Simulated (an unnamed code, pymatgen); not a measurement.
# NaMg4As3: diffraction from a script

Wanted: positions, intensities and indices of the lines of NaMg4As3. A made-up structure: cell and coordinates come from a PBE relaxation of a made-up starting structure.

Library: pymatgen 2026.9.24; kinematic powder X-ray diffraction, neutral independent atoms without anomalous dispersion, Lorentz-polarisation factor of an unpolarised beam without monochromator.

## Run 1: Mo Kα (mean) X-rays, λ = 0.71073 Å

Contents of sample.cif:

```cif
data_sample
_cell_length_a 4.41541
_cell_length_b 4.41541
_cell_length_c 33.68731
_cell_angle_alpha 90.0000
_cell_angle_beta 90.0000
_cell_angle_gamma 120.0000
_space_group_name_H-M_alt 'R-3m'
_space_group_IT_number 166
loop_
_space_group_symop_operation_xyz
  'x,y,z'
  '-x,-y,-z'
  '-y,x-y,z'
  'y,-x+y,-z'
  '-x+y,-x,z'
  'x-y,x,-z'
  'y,x,-z'
  '-y,-x,z'
  'x-y,-y,-z'
  '-x+y,y,z'
  '-x,-x+y,-z'
  'x,x-y,z'
  'x+666667/1000000,y+333333/1000000,z+333333/1000000'
  '-x+666667/1000000,-y+333333/1000000,-z+333333/1000000'
  '-y+666667/1000000,x-y+333333/1000000,z+333333/1000000'
  'y+666667/1000000,-x+y+333333/1000000,-z+333333/1000000'
  '-x+y+666667/1000000,-x+333333/1000000,z+333333/1000000'
  'x-y+666667/1000000,x+333333/1000000,-z+333333/1000000'
  'y+666667/1000000,x+333333/1000000,-z+333333/1000000'
  '-y+666667/1000000,-x+333333/1000000,z+333333/1000000'
  'x-y+666667/1000000,-y+333333/1000000,-z+333333/1000000'
  '-x+y+666667/1000000,y+333333/1000000,z+333333/1000000'
  '-x+666667/1000000,-x+y+333333/1000000,-z+333333/1000000'
  'x+666667/1000000,x-y+333333/1000000,z+333333/1000000'
  'x+333333/1000000,y+666667/1000000,z+666667/1000000'
  '-x+333333/1000000,-y+666667/1000000,-z+666667/1000000'
  '-y+333333/1000000,x-y+666667/1000000,z+666667/1000000'
  'y+333333/1000000,-x+y+666667/1000000,-z+666667/1000000'
  '-x+y+333333/1000000,-x+666667/1000000,z+666667/1000000'
  'x-y+333333/1000000,x+666667/1000000,-z+666667/1000000'
  'y+333333/1000000,x+666667/1000000,-z+666667/1000000'
  '-y+333333/1000000,-x+666667/1000000,z+666667/1000000'
  'x-y+333333/1000000,-y+666667/1000000,-z+666667/1000000'
  '-x+y+333333/1000000,y+666667/1000000,z+666667/1000000'
  '-x+333333/1000000,-x+y+666667/1000000,-z+666667/1000000'
  'x+333333/1000000,x-y+666667/1000000,z+666667/1000000'
loop_
_atom_site_label
_atom_site_type_symbol
_atom_site_fract_x
_atom_site_fract_y
_atom_site_fract_z
_atom_site_occupancy
  As1 As 0.000000 0.000000 0.000000 1
  As2 As 0.000000 0.000000 0.77664 1
  Mg1 Mg 0.000000 0.000000 0.69997 1
  Mg2 Mg 0.000000 0.000000 0.90588 1
  Na1 Na 0.666667 0.333333 0.833333 1
```

run.py:

```python
from pymatgen.analysis.diffraction.xrd import XRDCalculator
from pymatgen.io.cif import CifParser

s = CifParser("sample.cif", occupancy_tolerance=1.01).parse_structures(primitive=False)[0]
print(s.composition.formula, "|", len(s), "sites | density %.3f g/cm^3" % s.density)
calc = XRDCalculator(wavelength="MoKa")
pat = calc.get_pattern(s, two_theta_range=(0, 25))
print("two_theta,d_spacing,intensity,reflections")
for tt, d, i, hkls in zip(pat.x, pat.d_hkls, pat.y, pat.hkls):
    if i < 0.1:
        continue
    print(f"{tt:.3f},{d:.4f},{i:.2f}," + " ".join("(" + " ".join(map(str, h["hkl"])) + ")x%d" % h["multiplicity"] for h in hkls))
```

```console
$ python run.py
```

```text
Na3 Mg12 As9 | 24 sites | density 3.021 g/cm^3
two_theta,d_spacing,intensity,reflections
3.627,11.2291,1.37,(0 0 0 3)x2
7.258,5.6146,0.45,(0 0 0 6)x2
10.733,3.7995,33.79,(1 0 -1 1)x12
10.896,3.7430,47.47,(0 0 0 9)x2
10.937,3.7290,12.81,(1 0 -1 2)x12
11.716,3.4818,100.00,(1 0 -1 4)x12
12.268,3.3256,9.07,(1 0 -1 5)x12
13.634,2.9938,9.69,(1 0 -1 7)x12
14.423,2.8308,13.54,(1 0 -1 8)x12
14.545,2.8073,0.43,(0 0 0 12)x2
16.164,2.5277,50.96,(1 0 -1 10)x12
17.099,2.3904,3.57,(1 0 -1 11)x12
18.209,2.2458,4.64,(0 0 0 15)x2
18.526,2.2077,96.51,(2 -1 -1 0)x6
18.884,2.1662,0.14,(2 -1 -1 3)x12
19.071,2.1452,36.71,(1 0 -1 13)x12
19.920,2.0546,0.20,(2 -1 -1 6)x12
20.098,2.0366,24.93,(1 0 -1 14)x12
21.458,1.9089,5.57,(2 0 -2 1)x12
21.541,1.9016,48.29,(2 -1 -1 9)x12
21.563,1.8997,2.19,(2 0 -2 2)x12
21.892,1.8715,6.02,(0 0 0 18)x2
21.975,1.8645,18.99,(2 0 -2 4)x12
22.218,1.8444,2.35,(1 0 -1 16)x12
22.280,1.8393,2.03,(2 0 -2 5)x12
23.074,1.7768,2.30,(2 0 -2 7)x12
23.306,1.7594,3.83,(1 0 -1 17)x12
23.557,1.7409,3.54,(2 0 -2 8)x12
23.633,1.7354,0.65,(2 -1 -1 12)x12
24.680,1.6628,15.34,(2 0 -2 10)x12
```

Run time: 1.4 s on 4 threads of Arm Neoverse V1, with other jobs on the host, peak memory 0.2 GiB.

30 lines are printed; the strongest is 104 at 11.72° (d = 3.482 Å).

## Run 2: Mo Kα (mean) X-rays, λ = 0.71073 Å

Changes to sample.cif:

```diff
@@ -57 +57,2 @@
-  Mg1 Mg 0.000000 0.000000 0.69997 1
+  Mg1 Mg 0.000000 0.000000 0.69997 0.99
+  Na1 Na 0.000000 0.000000 0.69997 0.01
@@ -59 +60,2 @@
-  Na1 Na 0.666667 0.333333 0.833333 1
+  Na2 Na 0.666667 0.333333 0.833333 0.98
+  Mg3 Mg 0.666667 0.333333 0.833333 0.02
```

```console
$ python run.py
```

```text
Na3 Mg12 As9 | 24 sites | density 3.021 g/cm^3
two_theta,d_spacing,intensity,reflections
3.627,11.2291,1.35,(0 0 0 3)x2
7.258,5.6146,0.45,(0 0 0 6)x2
10.733,3.7995,33.77,(1 0 -1 1)x12
10.896,3.7430,47.45,(0 0 0 9)x2
10.937,3.7290,12.78,(1 0 -1 2)x12
11.716,3.4818,100.00,(1 0 -1 4)x12
12.268,3.3256,9.07,(1 0 -1 5)x12
13.634,2.9938,9.70,(1 0 -1 7)x12
14.423,2.8308,13.55,(1 0 -1 8)x12
14.545,2.8073,0.43,(0 0 0 12)x2
16.164,2.5277,50.95,(1 0 -1 10)x12
17.099,2.3904,3.58,(1 0 -1 11)x12
18.209,2.2458,4.64,(0 0 0 15)x2
18.526,2.2077,96.50,(2 -1 -1 0)x6
18.884,2.1662,0.13,(2 -1 -1 3)x12
19.071,2.1452,36.69,(1 0 -1 13)x12
19.920,2.0546,0.20,(2 -1 -1 6)x12
20.098,2.0366,24.93,(1 0 -1 14)x12
21.458,1.9089,5.57,(2 0 -2 1)x12
21.541,1.9016,48.27,(2 -1 -1 9)x12
21.563,1.8997,2.19,(2 0 -2 2)x12
21.892,1.8715,6.02,(0 0 0 18)x2
21.975,1.8645,18.99,(2 0 -2 4)x12
22.218,1.8444,2.35,(1 0 -1 16)x12
22.280,1.8393,2.03,(2 0 -2 5)x12
23.074,1.7768,2.31,(2 0 -2 7)x12
23.306,1.7594,3.83,(1 0 -1 17)x12
23.557,1.7409,3.55,(2 0 -2 8)x12
23.633,1.7354,0.65,(2 -1 -1 12)x12
24.680,1.6628,15.34,(2 0 -2 10)x12
```

It took 1.4 s on 4 threads of Arm Neoverse V1, on a shared host, peak memory 0.2 GiB.

30 lines are printed; the strongest is 104 at 11.72° (d = 3.482 Å), with Na on site 5 exchanged with Mg on site 3, x = 0.02.

## Run 3: Mo Kα (mean) X-rays, λ = 0.71073 Å

Changes to sample.cif:

```diff
@@ -57,2 +57,2 @@
-  Mg1 Mg 0.000000 0.000000 0.69997 0.99
-  Na1 Na 0.000000 0.000000 0.69997 0.01
+  Mg1 Mg 0.000000 0.000000 0.69997 0.85
+  Na1 Na 0.000000 0.000000 0.69997 0.15
@@ -60,2 +60,2 @@
-  Na2 Na 0.666667 0.333333 0.833333 0.98
-  Mg3 Mg 0.666667 0.333333 0.833333 0.02
+  Na2 Na 0.666667 0.333333 0.833333 0.7
+  Mg3 Mg 0.666667 0.333333 0.833333 0.3
```

```console
$ python run.py
```

```text
Na3 Mg12 As9 | 24 sites | density 3.021 g/cm^3
two_theta,d_spacing,intensity,reflections
3.627,11.2291,1.08,(0 0 0 3)x2
7.258,5.6146,0.42,(0 0 0 6)x2
10.733,3.7995,33.50,(1 0 -1 1)x12
10.896,3.7430,47.21,(0 0 0 9)x2
10.937,3.7290,12.48,(1 0 -1 2)x12
11.716,3.4818,100.00,(1 0 -1 4)x12
12.268,3.3256,9.05,(1 0 -1 5)x12
13.634,2.9938,9.83,(1 0 -1 7)x12
14.423,2.8308,13.69,(1 0 -1 8)x12
14.545,2.8073,0.45,(0 0 0 12)x2
16.164,2.5277,50.82,(1 0 -1 10)x12
17.099,2.3904,3.59,(1 0 -1 11)x12
18.209,2.2458,4.63,(0 0 0 15)x2
18.526,2.2077,96.25,(2 -1 -1 0)x6
18.884,2.1662,0.12,(2 -1 -1 3)x12
19.071,2.1452,36.38,(1 0 -1 13)x12
19.920,2.0546,0.19,(2 -1 -1 6)x12
20.098,2.0366,24.94,(1 0 -1 14)x12
21.458,1.9089,5.52,(2 0 -2 1)x12
21.541,1.9016,48.02,(2 -1 -1 9)x12
21.563,1.8997,2.13,(2 0 -2 2)x12
21.892,1.8715,6.06,(0 0 0 18)x2
21.975,1.8645,19.00,(2 0 -2 4)x12
22.218,1.8444,2.32,(1 0 -1 16)x12
22.280,1.8393,2.03,(2 0 -2 5)x12
23.074,1.7768,2.35,(2 0 -2 7)x12
23.306,1.7594,3.75,(1 0 -1 17)x12
23.557,1.7409,3.60,(2 0 -2 8)x12
23.633,1.7354,0.69,(2 -1 -1 12)x12
24.680,1.6628,15.30,(2 0 -2 10)x12
```

It took 1.4 s on 4 threads of Arm Neoverse V1 (shared host), peak memory 0.2 GiB.

30 lines are printed; the strongest is 104 at 11.72° (d = 3.482 Å), with Na on site 5 exchanged with Mg on site 3, x = 0.3.

## Run 4: Mo Kα (mean) X-rays, λ = 0.71073 Å

Changes to sample.cif:

```diff
@@ -57,2 +57,2 @@
-  Mg1 Mg 0.000000 0.000000 0.69997 0.85
-  Na1 Na 0.000000 0.000000 0.69997 0.15
+  Mg1 Mg 0.000000 0.000000 0.69997 0.8
+  Na1 Na 0.000000 0.000000 0.69997 0.2
@@ -60,2 +60,2 @@
-  Na2 Na 0.666667 0.333333 0.833333 0.7
-  Mg3 Mg 0.666667 0.333333 0.833333 0.3
+  Na2 Na 0.666667 0.333333 0.833333 0.6
+  Mg3 Mg 0.666667 0.333333 0.833333 0.4
```

```console
$ python run.py
```

```text
Na3 Mg12 As9 | 24 sites | density 3.021 g/cm^3
two_theta,d_spacing,intensity,reflections
3.627,11.2291,0.99,(0 0 0 3)x2
7.258,5.6146,0.41,(0 0 0 6)x2
10.733,3.7995,33.41,(1 0 -1 1)x12
10.896,3.7430,47.13,(0 0 0 9)x2
10.937,3.7290,12.37,(1 0 -1 2)x12
11.716,3.4818,100.00,(1 0 -1 4)x12
12.268,3.3256,9.04,(1 0 -1 5)x12
13.634,2.9938,9.88,(1 0 -1 7)x12
14.423,2.8308,13.74,(1 0 -1 8)x12
14.545,2.8073,0.45,(0 0 0 12)x2
16.164,2.5277,50.78,(1 0 -1 10)x12
17.099,2.3904,3.60,(1 0 -1 11)x12
18.209,2.2458,4.63,(0 0 0 15)x2
18.526,2.2077,96.16,(2 -1 -1 0)x6
18.884,2.1662,0.11,(2 -1 -1 3)x12
19.071,2.1452,36.26,(1 0 -1 13)x12
19.920,2.0546,0.18,(2 -1 -1 6)x12
20.098,2.0366,24.94,(1 0 -1 14)x12
21.458,1.9089,5.51,(2 0 -2 1)x12
21.541,1.9016,47.93,(2 -1 -1 9)x12
21.563,1.8997,2.11,(2 0 -2 2)x12
21.892,1.8715,6.07,(0 0 0 18)x2
21.975,1.8645,19.00,(2 0 -2 4)x12
22.218,1.8444,2.31,(1 0 -1 16)x12
22.280,1.8393,2.03,(2 0 -2 5)x12
23.074,1.7768,2.37,(2 0 -2 7)x12
23.306,1.7594,3.72,(1 0 -1 17)x12
23.557,1.7409,3.62,(2 0 -2 8)x12
23.633,1.7354,0.70,(2 -1 -1 12)x12
24.680,1.6628,15.28,(2 0 -2 10)x12
```

It took 1.4 s on 4 threads of Arm Neoverse V1, on a shared host, peak memory 0.2 GiB.

30 lines are printed; the strongest is 104 at 11.72° (d = 3.482 Å), with Na on site 5 exchanged with Mg on site 3, x = 0.4.

## Run 5: Mo Kα (mean) X-rays, λ = 0.71073 Å

Changes to sample.cif:

```diff
@@ -57,2 +57,2 @@
-  Mg1 Mg 0.000000 0.000000 0.69997 0.8
-  Na1 Na 0.000000 0.000000 0.69997 0.2
+  Mg1 Mg 0.000000 0.000000 0.69997 0.75
+  Na1 Na 0.000000 0.000000 0.69997 0.25
@@ -60,2 +60,2 @@
-  Na2 Na 0.666667 0.333333 0.833333 0.6
-  Mg3 Mg 0.666667 0.333333 0.833333 0.4
+  Na2 Na 0.666667 0.333333 0.833333 0.5
+  Mg3 Mg 0.666667 0.333333 0.833333 0.5
```

```console
$ python run.py
```

```text
Na3 Mg12 As9 | 24 sites | density 3.021 g/cm^3
two_theta,d_spacing,intensity,reflections
3.627,11.2291,0.90,(0 0 0 3)x2
7.258,5.6146,0.40,(0 0 0 6)x2
10.733,3.7995,33.32,(1 0 -1 1)x12
10.896,3.7430,47.04,(0 0 0 9)x2
10.937,3.7290,12.26,(1 0 -1 2)x12
11.716,3.4818,100.00,(1 0 -1 4)x12
12.268,3.3256,9.03,(1 0 -1 5)x12
13.634,2.9938,9.93,(1 0 -1 7)x12
14.423,2.8308,13.79,(1 0 -1 8)x12
14.545,2.8073,0.46,(0 0 0 12)x2
16.164,2.5277,50.73,(1 0 -1 10)x12
17.099,2.3904,3.61,(1 0 -1 11)x12
18.209,2.2458,4.62,(0 0 0 15)x2
18.526,2.2077,96.07,(2 -1 -1 0)x6
18.884,2.1662,0.10,(2 -1 -1 3)x12
19.071,2.1452,36.15,(1 0 -1 13)x12
19.920,2.0546,0.18,(2 -1 -1 6)x12
20.098,2.0366,24.94,(1 0 -1 14)x12
21.458,1.9089,5.49,(2 0 -2 1)x12
21.541,1.9016,47.84,(2 -1 -1 9)x12
21.563,1.8997,2.09,(2 0 -2 2)x12
21.892,1.8715,6.08,(0 0 0 18)x2
21.975,1.8645,19.01,(2 0 -2 4)x12
22.218,1.8444,2.31,(1 0 -1 16)x12
22.280,1.8393,2.03,(2 0 -2 5)x12
23.074,1.7768,2.39,(2 0 -2 7)x12
23.306,1.7594,3.70,(1 0 -1 17)x12
23.557,1.7409,3.64,(2 0 -2 8)x12
23.633,1.7354,0.72,(2 -1 -1 12)x12
24.680,1.6628,15.27,(2 0 -2 10)x12
```

It took 1.4 s on 4 threads of Arm Neoverse V1, on a shared host, peak memory 0.2 GiB.

30 lines are printed; the strongest is 104 at 11.72° (d = 3.482 Å), with Na on site 5 exchanged with Mg on site 3, x = 0.5.

**Reading.** The cell of run 1 is trigonal, R-3m. All indices obey -h+k+l=3n, so the lattice is rhombohedrally centred (R). The space group sets no further condition on zones or rows. Absences alone leave R3, R-3, R32, R3m and R-3m; intensities must choose among them. pymatgen writes hexagonal indices with four numbers and prints one member of each family of equal d, which need not be the member that the centring allows; its multiplicities count absent members too.

[Logs are printed without paths, hosts, clocks, repeated set-up lines and the standing remarks that a program may print on its own settings, such as how far it seeks lower states.]

[A formula made up here can match a known compound.]
